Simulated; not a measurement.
# Pt(100) / 4 layers Al(100) / Pt(100): conductance against the plane-wave cutoff

Aim: how far does the plane-wave cutoff move the conductance of Pt(100) / 4 layers Al(100) / Pt(100), and what does each rung cost?

Method: plane-wave DFT, PBE, PAW files; ballistic transport by layer matching (Landauer), zero bias.

This is a report of a sequence of runs, with most program output left out.

### 1. The starting structure

The cell holds 12 atoms: 8 Pt and 4 Al. Its edges and angles: a = 2.773 Å, b = 2.773 Å, c = 24.312 Å, α = 90.0°, β = 90.0°, γ = 90.0°. It derives from Pt and Al. Regions: lead, 8 atoms (8 Pt); films, 4 atoms (4 Al). The structure is stacked along c, and the current runs across the ab planes.

As a file:

```cif
data_structure
_symmetry_space_group_name_H-M 'P 1'
_symmetry_Int_Tables_number 1
_cell_length_a 2.7731
_cell_length_b 2.7731
_cell_length_c 24.3124
_cell_angle_alpha 90.000
_cell_angle_beta 90.000
_cell_angle_gamma 90.000
_cell_volume 186.97
loop_
_atom_site_label
_atom_site_type_symbol
_atom_site_fract_x
_atom_site_fract_y
_atom_site_fract_z
_atom_site_occupancy
Pt1 Pt 0.00000 0.00000 0.04033 1
Pt2 Pt 0.50000 0.50000 0.12098 1
Pt3 Pt 0.00000 0.00000 0.20164 1
Pt4 Pt 0.50000 0.50000 0.28229 1
Al5 Al 0.00000 0.00000 0.36696 1
Al6 Al 0.50000 0.50000 0.45565 1
Al7 Al 0.00000 0.00000 0.54435 1
Al8 Al 0.50000 0.50000 0.63304 1
Pt9 Pt 0.00000 0.00000 0.71771 1
Pt10 Pt 0.50000 0.50000 0.79836 1
Pt11 Pt 0.00000 0.00000 0.87902 1
Pt12 Pt 0.50000 0.50000 0.95967 1
```

### 2. Rung 1

This rung of a ladder sets the plane-wave cutoff to 150 eV, coarser than advised. Energies from -0.27 to 0.27 eV in steps of 0.036 eV cover the slope of the Fermi function at 300 K, so the program can form a conductance.

Contents of input.yaml:

```yaml
crystal:
  lattice:
    - [2.7731313745, 0.0, 0.0]
    - [0.0, 2.7731313745, 0.0]
    - [0.0, 0.0, 24.312435605]
  atoms:
    - { symbol: Pt, position: [0.0, 0.0, 0.0403270991] }
    - { symbol: Pt, position: [0.5, 0.5, 0.1209812973] }
    - { symbol: Pt, position: [0.0, 0.0, 0.2016354955] }
    - { symbol: Pt, position: [0.5, 0.5, 0.2822896937] }
    - { symbol: Al, position: [0.0, 0.0, 0.3669625946] }
    - { symbol: Al, position: [0.5, 0.5, 0.4556541982] }
    - { symbol: Al, position: [0.0, 0.0, 0.5443458018] }
    - { symbol: Al, position: [0.5, 0.5, 0.6330374054] }
    - { symbol: Pt, position: [0.0, 0.0, 0.7177103063] }
    - { symbol: Pt, position: [0.5, 0.5, 0.7983645045] }
    - { symbol: Pt, position: [0.0, 0.0, 0.8790187027] }
    - { symbol: Pt, position: [0.5, 0.5, 0.9596729009] }
kpoints:
  mp_grid: { grid: [11, 11, 1] }
hamiltonian:
  xc: pbe
scf:
  occupations: { method: fermi_dirac, width: 0.1 }
output:
  transmission:
    leads: [[0, 1]]
    kmesh: [18, 18]
    e_range: [-0.27, 0.27]
    de: 0.036
basis:
  ecutwfc: 150
```

Started as:

```
$ dft run input.yaml --threads 4 --pin off --max-ram 8192MiB --backend cpu --events-out ev --progress --plain --runs-dir out
```

Run time: 25 s. Hardware: 4 threads of Arm Neoverse V2, shared host; peak memory 0.93 GiB; 81 s of CPU time.

The run finished; it serves as a test, and its numbers are not taken as the result.

### 3. Rung 2

This rung of a ladder sets the plane-wave cutoff to 200 eV, coarser than advised.

Changes to input.yaml since step 2:

```diff
@@ -31,2 +31,2 @@
 basis:
-  ecutwfc: 150
+  ecutwfc: 200
```

It took 28 s on 4 threads; peak memory 1.2 GiB.

The run finished; it serves as a test, and its numbers are not taken as the result.

### 4. Rung 3

This rung of a ladder sets the plane-wave cutoff to 250 eV, coarser than advised.

Changes to input.yaml since step 3:

```diff
@@ -31,2 +31,2 @@
 basis:
-  ecutwfc: 200
+  ecutwfc: 250
```

Run time: 12 s. Hardware: 4 threads; peak memory 0.52 GiB; 41 s of CPU time.

The run finished; it serves as a test, and its numbers are not taken as the result.

### 5. Rung 4

This rung of a ladder sets the plane-wave cutoff to 300 eV, coarser than advised.

Changes to input.yaml since step 4:

```diff
@@ -31,2 +31,2 @@
 basis:
-  ecutwfc: 250
+  ecutwfc: 300
```

The job ended after 17 s (4 threads; peak memory 0.58 GiB).

The run finished; it serves as a test, and its numbers are not taken as the result.

### 6. Rung 5

This rung of a ladder sets the plane-wave cutoff to 360 eV, coarser than advised.

Changes to input.yaml since step 5:

```diff
@@ -31,2 +31,2 @@
 basis:
-  ecutwfc: 300
+  ecutwfc: 360
```

Elapsed: 24 s, on 4 threads; peak memory 0.66 GiB.

The run finished; it serves as a test, and its numbers are not taken as the result.

### 7. Rung 6

This rung of a ladder sets the plane-wave cutoff to 420 eV.

Changes to input.yaml since step 6:

```diff
@@ -31,2 +31,2 @@
 basis:
-  ecutwfc: 360
+  ecutwfc: 420
```

Wall time 33 s (4 threads); peak memory 0.76 GiB; 1.9 min of CPU time.

Numbers from this step:

```
free energy                                                                : -102335.6803 eV
energy at zero smearing                                                    : -102335.4676 eV
Fermi energy                                                               : 17.88 eV
cell area                                                                  : 7.690 Å²
step of the lead's potential                                               : 27.9 meV
ballistic conductance of the lead                                          : 2.18e15 S/m²
estimated errors of the lead's conductance                                 : 0, 6.9, 0.5 % (band edges, k-mesh, distance from neutral)
lead conductance per cell                                                  : 2.169 G₀
conductance of the junction                                                : 5.91e14 S/m²
junction conductance per cell                                              : 0.5869 G₀
estimated errors of the junction's conductance                             : 0.1, 0.1, 14.5, 44.8, 0.3 % (energy step, band edges, k-mesh, leads' steps, distance from neutral)
area resistance that the stack adds (contact term taken off, spin by spin) : 1.233 fΩ m²
```

Per spin. Table of transmission, zone mean by energy, zero at the Fermi level:

```
energy (eV)  transmission, zone mean
     -0.270                    0.524
     -0.234                    0.527
     -0.198                    0.551
     -0.162                    0.516
     -0.126                    0.503
     -0.090                    0.517
     -0.054                    0.566
     -0.018                    0.599
      0.018                    0.595
      0.054                    0.610
      0.090                    0.596
      0.126                    0.583
      0.162                    0.585
      0.198                    0.587
      0.234                    0.589
      0.270                    0.548
```

The lead's potential steps by 28 meV from period to period, which the log calls too much for a lead. The program estimates the junction's conductance to 14 % from the k-mesh, 0.3 % from the leads' distance from neutral and 45 % from their steps; more lead layers would test the latter.

### 8. Rung 7

This rung of a ladder sets the plane-wave cutoff to 500 eV.

Changes to input.yaml since step 7:

```diff
@@ -31,2 +31,2 @@
 basis:
-  ecutwfc: 420
+  ecutwfc: 500
```

The job ended after 48 s (4 threads; peak memory 0.9 GiB; 2.8 min of CPU time).

This step gave:

```yaml
free_energy: -102335.6957 eV
energy_at_zero_smearing: -102335.4830 eV
conductance_of_the_junction: 5.92e14 S/m²
junction_conductance_per_cell: 0.5875 G₀
estimated_errors_of_the_junction_s_conductance: 0.1, 0.2, 14.6, 19.3, 0.3 % (energy step, band edges, k-mesh, leads' steps, distance from neutral)
area_resistance_that_the_stack_adds_contact_term_taken_off_spin_by_spin: 1.232 fΩ m²
```

The conductance of the junction is 5.9e14 S/m², 0.098 % over the 5.9e14 S/m² of the last finished run, within the error estimates, leads' steps apart, of 14 and 15 %. The estimate from the leads' steps, 19 %, is larger still.

### 9. Rung 8

This rung of a ladder sets the plane-wave cutoff to 600 eV.

Changes to input.yaml since step 8:

```diff
@@ -31,2 +31,2 @@
 basis:
-  ecutwfc: 500
+  ecutwfc: 600
```

Elapsed: 67 s, on 4 threads; peak memory 1.1 GiB; 4.1 min of CPU time.

Numbers from this step:

| Item | Value |
| --- | --- |
| free energy | -102335.6978 eV |
| energy at zero smearing | -102335.4852 eV |
| ballistic conductance of the lead | 2.19e15 S/m² |
| conductance of the junction | 5.93e14 S/m² |
| junction conductance per cell | 0.5883 G₀ |
| estimated errors of the junction's conductance | 0.1, 0.2, 14.7, 26.2, 0.2 % (energy step, band edges, k-mesh, leads' steps, distance from neutral) |
| area resistance that the stack adds (contact term taken off, spin by spin) | 1.229 fΩ m² |

Per spin. Transmission, zone mean against energy, zero at the Fermi level:

```
energy (eV)  transmission, zone mean
     -0.270                    0.524
     -0.234                    0.527
     -0.198                    0.551
     -0.162                    0.516
     -0.126                    0.503
     -0.090                    0.517
     -0.054                    0.566
     -0.018                    0.599
      0.018                    0.594
      0.054                    0.610
      0.090                    0.596
      0.126                    0.583
      0.162                    0.585
      0.198                    0.587
      0.234                    0.589
      0.270                    0.548
```

The conductance of the junction is 5.9e14 S/m², 0.14 % over the 5.9e14 S/m² of the last finished run, within the error estimates, leads' steps apart, of 15 and 15 %. The estimate from the leads' steps, 26 %, is larger still.

### 10. Cost and result by level

Times are for 4 threads of Arm Neoverse V2, shared host. Results by setting:

```
no.  rung (eV)  conductance of the junction (S/m²)  area resistance that the stack adds (contact term taken off, spin by spin) (fΩ m²)  time  memory (GiB)
  1        420                             5.91e14                                                                               1.233  33 s          0.76
  2        500                             5.92e14                                                                               1.232  48 s           0.9
  3        600                             5.93e14                                                                               1.229  67 s           1.1
```

The runs together. Transmission, zone mean, 420 = 500 = 600 against energy, zero at the Fermi level:

```
energy (eV)  transmission, zone mean, 420 = 500 = 600
     -0.270                                     0.524
     -0.234                                     0.527
     -0.198                                     0.551
     -0.162                                     0.516
     -0.126                                     0.503
     -0.090                                     0.517
     -0.054                                     0.566
     -0.018                                     0.599
      0.018                                     0.595
      0.054                                     0.610
      0.090                                     0.596
      0.126                                     0.583
      0.162                                     0.585
      0.198                                     0.587
      0.234                                     0.589
      0.270                                     0.548
```

### 11. Summary of results

* conductance, plane-wave cutoff 420: 0.5913×10¹⁵ S/m²
* conductance, plane-wave cutoff 500: 0.5919×10¹⁵ S/m²
* conductance, plane-wave cutoff 600: 0.5927×10¹⁵ S/m²

Over the ladder the conductance spans 35 %. Distance from the last rung (600, 67 s): 150: 27 % in 25 s; 200: 6.3 % in 28 s; 250: 2.6 % in 12 s; 300: 0.53 % in 17 s; 360: 0.071 % in 24 s; 420: 0.24 % in 33 s; 500: 0.14 % in 48 s. From 300 on, every rung lies within 2 % of the last, at 25 % of its time. That rung is coarser than advised, so other results of it aren't to be trusted. The area resistance, a difference of two terms and so more sensitive, spans 1.23 to 1.23 fΩ m² over the rungs at advised settings. The last rung is a reference, not a proven limit, and errors from the settings that all rungs share don't show in this ladder. Spin-orbit coupling is left out, which matters for Pt. Among the rungs at advised settings, a lead's potential steps by up to 28 meV from period to period, which the log calls too much, so longer leads could move the result. Among the rungs at advised settings, the program's error estimate for the conductance, leads' steps apart, is near 15 %. Among the rungs at advised settings, the program's estimate of the error from the leads' steps alone runs to 45 %. Al(100) is compressed by 3.1 % in plane to fit Pt(100), at its own atomic volume.

[Logs are printed without paths, hosts, clocks, repeated set-up lines and the standing remarks that a program may print on its own settings, such as how far it seeks lower states.]

[Hosts, paths, dates, database ids (printed as entryN), source tags and the programs' standing remarks are cut or masked in the printed files.]
